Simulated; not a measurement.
# CaFe2O3 (Fe on 67 % of the Ca sites, one arrangement): spectral function in the small cell's zone

How much of the parent's band structure survives the second element in CaFe2O3 (Fe on 67 % of the Ca sites, one arrangement)?

Method: DFT, LDA+U, plane-wave PAW, default files, scalar-relativistic, in the first sound run; inputs show where later runs differ.

Report form: the programs' logs are mostly left out.

The structure was built from a prototype and need not be the compound's stable phase.

In doubt: warnings of the run leave room for a lower electronic state, so energies may not be the lowest and differences between runs may mislead.

### Step 1. Starting point

Symmetry: C2/c, No. 15, monoclinic system. Conventional cell: a = 5.433 Å, b = 9.411 Å, c = 5.433 Å, α = 90.00°, β = 109.47°, γ = 90.00°. Fe has 6 O at 2.22 Å nearest. Nearest to Fe lie 6 O at 2.22 Å. Nearest to Ca lie 6 O at 2.22 Å. O has 4 Fe at 2.22 Å and 2 Ca at 2.22 Å nearest. Nearest to O lie 4 Fe at 2.22 Å and 2 Ca at 2.22 Å. It derives from CaO. How the cell was made: substitutional alloy; site: Ca; solute: Fe; fraction 0.6667; sites picked by the rule 'clustered', which a small cell need not show; lattice typed at the start. Farther neighbours and most contacts between anions are not listed.

### Step 2. Relaxing the atoms

Atoms near a foreign or missing neighbour move off the ideal sites, so they are relaxed first.

Input file input.yaml:

```yaml
crystal:
  lattice:
    - [2.218175, -2.218175, -4.43635]
    - [2.218175, 4.43635, 2.218175]
    - [2.218175, -2.218175, 4.43635]
  atoms:
    - { symbol: Fe, position: [0.6666666667, 0.3333333333, 0.0], spin: 3.0 }
    - { symbol: Fe, position: [0.5, 0.0, 0.5], spin: 3.0 }
    - { symbol: Fe, position: [0.8333333333, 0.6666666667, 0.5], spin: 3.0 }
    - { symbol: Fe, position: [0.0, 0.0, 0.0], spin: 3.0 }
    - { symbol: Ca, position: [0.3333333333, 0.6666666667, 0.0] }
    - { symbol: Ca, position: [0.1666666667, 0.3333333333, 0.5] }
    - { symbol: O, position: [0.75, 0.0, 0.25] }
    - { symbol: O, position: [0.5833333333, 0.6666666667, 0.75] }
    - { symbol: O, position: [0.9166666667, 0.3333333333, 0.75] }
    - { symbol: O, position: [0.0833333333, 0.6666666667, 0.25] }
    - { symbol: O, position: [0.4166666667, 0.3333333333, 0.25] }
    - { symbol: O, position: [0.25, 0.0, 0.75] }
magnetization:
  spin_polarized: true
kpoints:
  mp_grid: { grid: [6, 6, 4] }
scf:
  occupations: { method: fermi_dirac, width: 0.02 }
  n_extra_bands: 11
hamiltonian:
  xc: lda
  pseudopotentials: { kind: paw }
  hubbard: [{ species: Fe, l: d, u_eff: 5.3 }]
output:
  forces: true
relax:
  f_tol: 0.04
  max_steps: 40
```

The run is started by

```bash
> dft run input.yaml --threads 4 --pin off --max-ram 12288MiB --backend cpu --events-out ev --progress --plain --runs-dir out
```

Run time: 7.9 min. Hardware: 4 threads of Intel Xeon Platinum 8559C (Emerald Rapids), shared host; peak memory 4 GiB.

The steps of the relaxation:

| step | energy less that of the first step (eV) | largest force component (eV/Å) |
| --- | --- | --- |
| 1 | 0.0000 | 1.2216 |
| 2 | -0.3309 | 0.3694 |
| 3 | -0.4015 | 0.0938 |
| 4 | -0.4041 | 0.0364 |
| 5 | -0.6831 | 0.4299 |
| 6 | -0.7295 | 0.2525 |
| 7 | -0.7568 | 0.0551 |
| 8 | -0.7580 | 0.0214 |
| 8 | -0.7580 | 0.0214 |

The atoms that moved most (Å):

| atom | dx | dy | dz | length |
| --- | --- | --- | --- | --- |
| O9 | -0.083 | -0.050 | 0.137 | 0.168 |
| O8 | 0.083 | 0.050 | -0.137 | 0.168 |
| O11 | -0.050 | -0.083 | -0.137 | 0.168 |
| O10 | 0.050 | 0.083 | 0.137 | 0.168 |
| Fe2 | 0.027 | 0.027 | 0.000 | 0.039 |
| Fe4 | -0.027 | -0.027 | 0.000 | 0.039 |
| Fe1 | -0.025 | -0.025 | 0.000 | 0.035 |
| Fe3 | 0.025 | 0.025 | 0.000 | 0.035 |

A gap read on the k-mesh alone can miss the band edges.

This step gave:

```yaml
free_energy: -24553.7181 eV
fermi_energy: 12.57 eV
magnetization: 16.00 μB
absolute_magnetization: 16.01 μB
symmetry_operations: 4
gap_on_the_k_mesh: 2.209 eV
```

The relaxation ends 63 meV an atom lower, with a largest force component of 0.021 eV/Å.

### Step 3. Unfolding onto the small cell

The supercell folds the bands of 6 small cells together. Projecting each state on the small cell's wave vectors undoes that and gives the initial-state part of what angle-resolved photoemission maps, without matrix elements.

Input file input.yaml:

```yaml
crystal:
  lattice:
    - [2.218175, -2.218175, -4.43635]
    - [2.218175, 4.43635, 2.218175]
    - [2.218175, -2.218175, 4.43635]
  atoms:
    - { symbol: Fe, position: [0.6629374214, 0.3258748428, 0.0], spin: 3.0 }
    - { symbol: Fe, position: [0.5041242152, 0.0082484304, 0.5], spin: 3.0 }
    - { symbol: Fe, position: [0.8370625786, 0.6741251572, 0.5], spin: 3.0 }
    - { symbol: Fe, position: [-0.0041242152, -0.0082484304, 0.0], spin: 3.0 }
    - { symbol: Ca, position: [0.3355199152, 0.6710398305, 0.0] }
    - { symbol: Ca, position: [0.1644800848, 0.3289601695, 0.5] }
    - { symbol: O, position: [0.75, 0.0, 0.25] }
    - { symbol: O, position: [0.6124677798, 0.6866165727, 0.7382762871] }
    - { symbol: O, position: [0.8875322202, 0.3133834273, 0.7617237129] }
    - { symbol: O, position: [0.074148793, 0.6866165727, 0.2617237129] }
    - { symbol: O, position: [0.425851207, 0.3133834273, 0.2382762871] }
    - { symbol: O, position: [0.25, 0.0, 0.75] }
magnetization:
  spin_polarized: true
kpoints:
  mp_grid: { grid: [6, 6, 4] }
scf:
  occupations: { method: fermi_dirac, width: 0.02 }
  n_extra_bands: 11
hamiltonian:
  xc: lda
  pseudopotentials: { kind: paw }
  hubbard: [{ species: Fe, l: d, u_eff: 5.3 }]
output:
  forces: true
  stress: true
  efg: { contact_densities: true }
  dos:
    projected: true
    de: 0.05
    e_range: [-30, 12]
    method: { smearing: { sigma: 0.1, scheme: gaussian } }
  eigenstates:
    kpoints:
      - [0.0, 0.0, 0.0]
      - [-0.05, 0.1, -0.05]
      - [-0.1, 0.2, -0.1]
      - [-0.15, 0.3, -0.15]
      - [-0.2, 0.4, -0.2]
      - [-0.25, 0.5, -0.25]
      # [... 33 more points ...]
      - [-0.375, 0.125, -0.375]
      - [-0.4375, 0.0625, -0.4375]
    e_range: [-7.0, 6.0]
    unfold: { supercell_matrix: [[-2, 0, 1], [1, 0, 1], [0, 2, -1]] }
```

Run time: 2.6 min. Hardware: 4 threads; peak memory 4 GiB; 9.6 min of CPU time.

This step gave:

- pressure: -0.8305 GPa
- gap on the k-mesh: 2.208 eV
- zero of energy: valence-band maximum
- share of occupied states in no projected shell: 0.0137 of the occupied states in the window

A(k,E), total, spin up over k along the path and E. Zero: valence-band maximum.

Values in eV⁻¹, 12 rows by 16 columns, each cell a mean:
```
0.04 0.41 0.28 0.34 0.19 0.03 0.02 0.35 0.05 0.04 0.41 0.16 0.06 0.02 0.05 0.25
0.03 0.33 0.01 0.01 0.01 0.01 0.01 0.03 0.35 0.04 0.35 0.01 0.01 0.02 0.01 0.01
0.47 0.10 0.01 0.01 0.01 0.01 0.02 0.01 0.47 0.49 0.16 0.01 0.01 0.01 0.01 0.01
0.42 0.01 0.01 0.01 0.01 0.01 0.02 0.01 0.10 0.39 0.02 0.01 0.01 0.01 0.01 0.01
0.03 0.02 0.01 0.01 0.01 0.01 0.02 0.02 0.02 0.03 0.02 0.03 0.03 0.01 0.01 0.01
0.07 0.06 0.05 0.04 0.05 0.10 0.41 0.38 0.08 0.07 0.13 0.72 0.76 0.15 0.07 0.05
0.33 0.46 0.27 0.12 0.21 0.49 0.51 0.56 0.63 0.34 1.17 0.74 0.70 0.67 0.47 0.22
2.19 1.59 0.98 0.55 0.62 0.63 0.47 0.95 1.65 2.17 0.75 0.45 0.41 0.67 0.42 0.46
0.95 0.96 1.33 1.63 1.14 0.81 1.04 0.80 0.85 0.94 0.64 0.51 0.60 0.91 0.94 1.48
0.51 0.55 0.88 1.05 1.23 1.13 0.64 0.48 0.58 0.53 0.90 0.75 0.69 0.74 1.25 1.02
1.17 1.09 0.98 1.31 1.36 0.92 0.73 1.01 1.20 1.19 0.91 0.44 0.35 0.76 1.19 1.51
0.57 0.81 0.79 1.10 1.12 1.23 1.14 0.91 0.67 0.54 0.81 0.91 0.87 0.91 0.95 1.08
```
Columns: k along the path (Å⁻¹) from 0 to 6.36 (not evenly spaced); rows upwards: E (eV) from -5.58 to 5.00.

A(k,E), total, spin dn over k along the path and E. Zero: valence-band maximum.

Ten even steps from '_' (0.02 eV⁻¹) to '@' (4.19 eV⁻¹), each cell a mean:
```
____..____....................::______::--::..::::::::::....
__::..::----==----------::::::--..__::==::........::::::----
**====++----------------==----==++**++------::::----==------
****++--::::....__........::==++******==::........::::::....
::--::..________....______......--::::..________________..__
::____......::::..________________::______________________::
____________________________________________________________
____________________________________________________________
____________________________________________________________
____________________________________________________________
__________________________________________......____________
::::::..____________..::::::::::::::::::....____......______
::..........____......__________..::..____________....::..__
@@**..____..::::..____________::**@@++..________________..::
..--**++--::----::________..--++--..==++..______________..--
__::....--====--::----....::::....__::::++--........__..--==
____::........::--....::::::..::______..::==**++--::------::
____....________........::::::..______..____....--::::--..__
______::..........----==..__..__________..________::++--..__
________::::::::::::::..::::..__________..________......::::
______________________..________________....______..________
________________________..________________::____::__________
```
Columns: k along the path (Å⁻¹) from 0 to 6.36 (not evenly spaced); rows upwards: E (eV) from -5.58 to 5.00.

Peaks of A(k,E) at the labelled points: for each region the eleven nearest the zero at most, each over 6 % of that point's highest, and the highest may be left out; weight and spread sum the levels within three half widths or 0.3 eV, so near peaks share levels. Peaks of the spectral function, the first 40 of 66 rows:

| point | weight on | E (eV) | A (1/eV) | weight near the peak | rms spread of levels (eV) |
| --- | --- | --- | --- | --- | --- |
| Γ | total | -2.9 | 1.099 | 0.382 | 0.117 |
| Γ | total | -2.66 | 1.013 | 0.533 | 0.169 |
| Γ | total | -2.5 | 1.137 | 0.43 | 0.133 |
| Γ | total | -2.18 | 1.706 | 0.389 | 0.063 |
| Γ | total | -1.86 | 3.877 | 1.515 | 0.119 |
| Γ | total | -1.5 | 11.88 | 4.267 | 0.075 |
| Γ | total | -0.66 | 1.827 | 0.585 | 0.093 |
| Γ | total | 2.22 | 3.538 | 0.836 | 0 |
| Γ | total | 2.54 | 3.539 | 0.817 | 0 |
| Γ | total | 3.24 | 4.94 | 1.536 | 0.096 |
| Γ | total | 3.46 | 2.165 | 1.541 | 0.098 |
| X | total | -3.76 | 1.461 | 0.32 | 0.094 |
| X | total | -3.36 | 1.781 | 0.42 | 0.062 |
| X | total | -2.76 | 4.82 | 2.139 | 0.136 |
| X | total | -2.36 | 3.634 | 1.994 | 0.183 |
| X | total | -2.16 | 3.825 | 1.929 | 0.172 |
| X | total | -1.92 | 2.526 | 1.405 | 0.164 |
| X | total | -1.58 | 2.101 | 0.74 | 0.116 |
| X | total | -1.34 | 1.145 | 0.613 | 0.122 |
| X | total | -0.84 | 0.4 | 0.093 | 0.091 |
| X | total | 2.42 | 2.382 | 0.594 | 0 |
| X | total | 3.66 | 2.467 | 0.736 | 0.051 |
| U | total | -3.5 | 2.666 | 1.156 | 0.125 |
| U | total | -3.26 | 2.702 | 1.194 | 0.137 |
| U | total | -2.8 | 3.07 | 1.225 | 0.132 |
| U | total | -2.54 | 2.291 | 1.549 | 0.189 |
| U | total | -2.28 | 1.552 | 1.099 | 0.188 |
| U | total | -2.12 | 1.662 | 0.852 | 0.166 |
| U | total | -1.84 | 1.087 | 0.643 | 0.139 |
| U | total | -1.24 | 1.591 | 0.585 | 0.133 |
| U | total | -0.88 | 1.82 | 0.618 | 0.086 |
| U | total | -0.52 | 0.827 | 0.351 | 0.164 |
| U | total | 3.16 | 2.333 | 0.629 | 0.037 |
| K | total | -3.12 | 1.031 | 0.88 | 0.118 |
| K | total | -2.68 | 2.012 | 1.402 | 0.108 |
| K | total | -2.48 | 3.81 | 1.596 | 0.129 |
| K | total | -1.7 | 1.546 | 0.53 | 0.104 |
| K | total | -1.38 | 0.945 | 0.588 | 0.174 |
| K | total | -1.2 | 1.4 | 0.532 | 0.14 |
| K | total | -1.02 | 0.862 | 0.71 | 0.18 |

Edge weights, by row:

| state (among the solved points) | E (eV) | k1 | k2 | k3 | weight |
| --- | --- | --- | --- | --- | --- |
| valence top | 0.028 | 0.4833 | 0.8333 | 0.8167 | 0.38 |
| valence top | 0.028 | 0.15 | 0.5 | 0.15 | 0.355 |
| valence top | 0.028 | 0.8167 | 0.1667 | 0.4833 | 0.128 |
| valence top | 0.028 | 0.8167 | 0.6667 | 0.4833 | 0.09 |
| conduction bottom | 2.208 | 0 | 0 | 0 | 0.836 |
| conduction bottom | 2.208 | 0.6667 | 0.1667 | 0.3333 | 0.051 |
| conduction bottom | 2.208 | 0.3333 | 0.8333 | 0.6667 | 0.051 |
| conduction bottom | 2.208 | 0.6667 | 0.6667 | 0.3333 | 0.026 |

The DOS has structure finer than the step of the table below, so its rows give means over 1 eV, whole bins alone (the curve runs from -21.8 to 4.74 eV). Peaks (eV: height): total -19.8: 14.9, -19.2: 12.2, -2.8: 15.9, 3.8: 12.0; O 2p -4.3: 5.32, -2.8: 11.9, -0.5: 4.88; Fe 3d -6.4: 7.66, -5.0: 6.43, -0.8: 4.36, 3.8: 10.5; Fe 4s -19.9: 0.456, -5.3: 0.457, -4.9: 0.559, 4.6: 0.559; Fe 4p* -2.8: 0.300, 3.7: 0.237.

* holds the states left over by the projection beside any projected weight of its own, shared among the starred shells. DOS against E, zero at the valence-band maximum; means over each step; 7 of 10 lines; values in states/eV/cell:

| E (eV) | total | O 2p | Fe 3d | Fe 4s | Fe 4p* | O 2s | Ca 3d* |
| --- | --- | --- | --- | --- | --- | --- | --- |
| -21 | 0 | 0 | 0 | 0 | 0 | 0 | 0 |
| -20 | 6.22 | 0.0764 | 0.0347 | 0.164 | 0.00155 | 0.956 | 0 |
| -19 | 5.78 | 0.113 | 0.0190 | 0.0377 | 7.9e-4 | 0.318 | 0 |
| -18 | 0.291 | 0.00128 | 0.00357 | 0.0393 | 2.5e-4 | 0.187 | 0 |
| -17 | 6.76 | 0.0303 | 0.198 | 0.321 | 0.00822 | 5.34 | 0 |
| -16 | 4.95 | 0.0181 | 0.131 | 0.104 | 0.00394 | 3.75 | 0 |
| -15 | 2.8e-4 | 0 | 0 | 1.4e-6 | 0 | 2.2e-4 | 0 |
| -14 | 0 | 0 | 0 | 0 | 0 | 0 | 0 |
| -13 | 0 | 0 | 0 | 0 | 0 | 0 | 0 |
| -12 | 0 | 0 | 0 | 0 | 0 | 0 | 0 |
| -11 | 0 | 0 | 0 | 0 | 0 | 0 | 0 |
| -10 | 0 | 0 | 0 | 0 | 0 | 0 | 0 |
| -9 | 0 | 0 | 0 | 0 | 0 | 0 | 0 |
| -8 | 2.1e-5 | 0 | 0 | 2.3e-6 | 0 | 0 | 0 |
| -7 | 2.68 | 0.811 | 1.66 | 0.158 | 0.00963 | 0.0135 | 0.00420 |
| -6 | 8.99 | 2.30 | 6.32 | 0.172 | 0.0452 | 0.0628 | 0.0201 |
| -5 | 8.55 | 3.04 | 4.74 | 0.469 | 0.0741 | 0.106 | 0.0340 |
| -4 | 9.19 | 4.63 | 3.77 | 0.292 | 0.156 | 0.110 | 0.0712 |
| -3 | 12.5 | 8.88 | 2.80 | 0.232 | 0.245 | 0.0884 | 0.116 |
| -2 | 8.51 | 6.48 | 1.56 | 0.0577 | 0.161 | 0.0627 | 0.0772 |
| -1 | 6.64 | 3.51 | 2.87 | 0.0291 | 0.0935 | 0.0417 | 0.0457 |
| 0 | 2.97 | 1.80 | 1.09 | 0.00980 | 0.0287 | 0.0118 | 0.0142 |
| 1 | 0 | 0 | 0 | 0 | 0 | 0 | 0 |
| 2 | 0.152 | 0.00509 | 0.111 | 0.00397 | 0.0173 | 0.00362 | 0.00865 |
| 3 | 3.24 | 0.135 | 2.65 | 0.124 | 0.131 | 0.0809 | 0.0652 |
| 4 | 9.22 | 0.502 | 7.87 | 0.254 | 0.172 | 0.216 | 0.0852 |

Simulated valence spectra by photon energy, shown to 13 eV, since a deeper line would dwarf them at some energies; the 100 % can be that line's tail at the edge; this run's widths, added to any smearing of the DOS itself: Gaussian 0.6 eV, Lorentzian 0.1 eV plus 0.05 an eV of depth. Intensity against binding energy, zero at the valence-band maximum; values in % of the maximum within 13 eV:

| binding energy (eV) | 21.2 eV | 100 eV | 1486.7 eV | 9251.7 eV |
| --- | --- | --- | --- | --- |
| -1.0 | 1.35 | 1.91 | 2.09 | 2.02 |
| -0.5 | 3.57 | 4.76 | 4.39 | 3.16 |
| 0.0 | 21.7 | 29.0 | 24.1 | 11.9 |
| 0.5 | 45.7 | 67.7 | 58.1 | 26.7 |
| 1.0 | 45.2 | 67.3 | 58.6 | 29.2 |
| 1.5 | 47.5 | 55.2 | 44.2 | 28.5 |
| 2.0 | 70.4 | 68.6 | 49.5 | 37.0 |
| 2.5 | 96.7 | 93.9 | 67.0 | 50.8 |
| 3.0 | 91.9 | 97.4 | 75.8 | 68.9 |
| 3.5 | 68.9 | 86.5 | 76.1 | 79.0 |
| 4.0 | 56.6 | 87.4 | 83.7 | 82.4 |
| 4.5 | 52.4 | 92.8 | 93.4 | 95.9 |
| 5.0 | 43.3 | 91.7 | 96.0 | 96.5 |
| 5.5 | 37.4 | 89.2 | 93.4 | 78.2 |
| 6.0 | 36.3 | 96.4 | 99.8 | 63.2 |
| 6.5 | 28.7 | 76.3 | 79.4 | 54.4 |
| 7.0 | 14.3 | 35.3 | 38.0 | 34.9 |
| 7.5 | 5.05 | 12.0 | 13.9 | 14.7 |
| 8.0 | 2.18 | 5.16 | 6.92 | 7.98 |
| 8.5 | 1.33 | 3.17 | 5.05 | 6.55 |
| 9.0 | 0.943 | 2.29 | 4.37 | 6.28 |
| 9.5 | 0.716 | 1.81 | 4.14 | 6.48 |
| 10.0 | 0.567 | 1.52 | 4.18 | 6.97 |
| 10.5 | 0.463 | 1.35 | 4.40 | 7.74 |
| 11.0 | 0.387 | 1.26 | 4.82 | 8.82 |
| 11.5 | - | 1.23 | 5.43 | 10.3 |
| 12.0 | - | 1.26 | 6.31 | 12.3 |
| 12.5 | - | 1.35 | 7.57 | 15.1 |

Maxima picked by a test of local sharpness, so broad peaks and shoulders can be missing; peaks within 0.45 eV of a curve's cut are left out. Valence peaks, by row:

| photon energy (eV) | binding energy (eV) | height (% of the maximum within 13 eV) | main shell | its share (%) |
| --- | --- | --- | --- | --- |
| 21.2 | 2.682 | 100 | O 2p | 91.81 |
| 21.2 | 0.6823 | 47.53 | O 2p | 81.6 |
| 100 | 19.48 | 27.36 | Ca 3p | 77.65 |
| 100 | 16.63 | 30.91 | O 2s | 79.28 |
| 100 | 5.982 | 96.56 | Fe 3d | 84.68 |
| 100 | 4.682 | 93.1 | Fe 3d | 73.16 |
| 100 | 2.782 | 100 | O 2p | 58.01 |
| 100 | 0.7323 | 72.86 | Fe 3d | 65.26 |
| 1487 | 19.48 | 274.7 | Ca 3p | 85.8 |
| 1487 | 16.63 | 230.5 | O 2s | 78.8 |
| 1487 | 5.982 | 100 | Fe 3d | 87 |
| 1487 | 4.882 | 96.49 | Fe 3d | 77.61 |
| 1487 | 0.7323 | 63.57 | Fe 3d | 79.59 |
| 9252 | 19.48 | 381.7 | Ca 3p | 71.73 |
| 9252 | 16.68 | 540.9 | O 2s | 84.84 |
| 9252 | 4.782 | 100 | Fe 4s | 57.62 |
| 9252 | 0.8323 | 29.85 | Fe 3d | 43.98 |

The intensity has structure finer than the step of the table below, so its rows give means over 1 eV, whole bins alone (the curve runs from -21.8 to 1.44 eV). Peaks (eV: height): Fe L-alpha -6.1: 99.9, -0.8: 58.3; O K -2.7: 99.7; O K, E along x -2.8: 98.8; O K, E along y -2.8: 98.8; O K, E along z -2.7: 102, -0.6: 39.6.

Shapes are the site's partial DOS without matrix elements, which overweights lines from ligand s bands. Table of intensity by emission energy less the core level's binding energy, zero at the valence-band maximum; means over each step; values in % of the unpolarised maximum:

| emission energy less the core level's binding energy (eV) | Fe L-alpha | O K | O K, E along x | O K, E along y | O K, E along z |
| --- | --- | --- | --- | --- | --- |
| -21 | 0.346 | 0.216 | 0.227 | 0.227 | 0.195 |
| -20 | 0.657 | 0.679 | 0.727 | 0.727 | 0.582 |
| -19 | 0.772 | 0.798 | 0.873 | 0.873 | 0.647 |
| -18 | 1.16 | 0.332 | 0.347 | 0.347 | 0.300 |
| -17 | 2.51 | 0.351 | 0.339 | 0.339 | 0.375 |
| -16 | 2.16 | 0.294 | 0.300 | 0.300 | 0.283 |
| -15 | 0.994 | 0.191 | 0.194 | 0.194 | 0.186 |
| -14 | 0.743 | 0.188 | 0.188 | 0.188 | 0.189 |
| -13 | 0.798 | 0.218 | 0.217 | 0.217 | 0.221 |
| -12 | 0.986 | 0.272 | 0.270 | 0.270 | 0.277 |
| -11 | 1.34 | 0.359 | 0.356 | 0.356 | 0.367 |
| -10 | 2.00 | 0.511 | 0.505 | 0.505 | 0.522 |
| -9 | 3.47 | 0.822 | 0.813 | 0.813 | 0.838 |
| -8 | 8.42 | 1.83 | 1.83 | 1.83 | 1.82 |
| -7 | 41.3 | 9.92 | 9.86 | 9.86 | 10.0 |
| -6 | 94.0 | 22.6 | 21.9 | 21.9 | 23.9 |
| -5 | 86.9 | 32.3 | 32.5 | 32.5 | 32.0 |
| -4 | 71.2 | 48.7 | 46.2 | 46.2 | 53.7 |
| -3 | 54.0 | 84.3 | 82.0 | 82.0 | 88.8 |
| -2 | 37.0 | 67.4 | 69.7 | 69.7 | 62.9 |
| -1 | 49.7 | 39.2 | 42.3 | 42.3 | 32.9 |
| 0 | 24.7 | 20.3 | 21.0 | 21.0 | 18.9 |

Sums over each group's atoms; left-over states aren't shared out by site. Site centres, by row:

| group | element | shell | occupied states | centre of occupied part (eV) | centre up to the window's top (eV) |
| --- | --- | --- | --- | --- | --- |
| Fe1 | Fe | 4s | 1.044 | -8.7 | -6.082 |
| Fe1 | Fe | 3d | 12.6 | -4.373 | -1.703 |
| Fe2 | Fe | 4s | 1.04 | -8.831 | -6.476 |
| Fe2 | Fe | 3d | 12.6 | -4.313 | -1.695 |
| Ca5 | Ca | 4s | 0.7531 | -10.51 | -7.199 |
| Ca5 | Ca | 3p | 11.72 | -19.09 | -19.09 |
| Ca5 | Ca | 4p | 0.2515 | -3.444 | -3.225 |
| O7 | O | 2s | 3.684 | -16.19 | -15.53 |
| O7 | O | 2p | 10.59 | -2.968 | -2.829 |
| O8 | O | 2s | 7.362 | -16.5 | -15.79 |
| O8 | O | 2p | 21.09 | -3.29 | -3.076 |

(Continued in part 2 of 2.)

[Logs are printed without paths, hosts, clocks, repeated set-up lines and the standing remarks that a program may print on its own settings, such as how far it seeks lower states.]

[Hosts, paths, dates, database ids (printed as entryN), source tags and the programs' standing remarks are cut or masked in the printed files.]

[Maps of the electrostatic potential energy from the program leave out the sawtooth potential of an applied field or a dipole correction, so their vacuum need not be flat; work functions include it.]
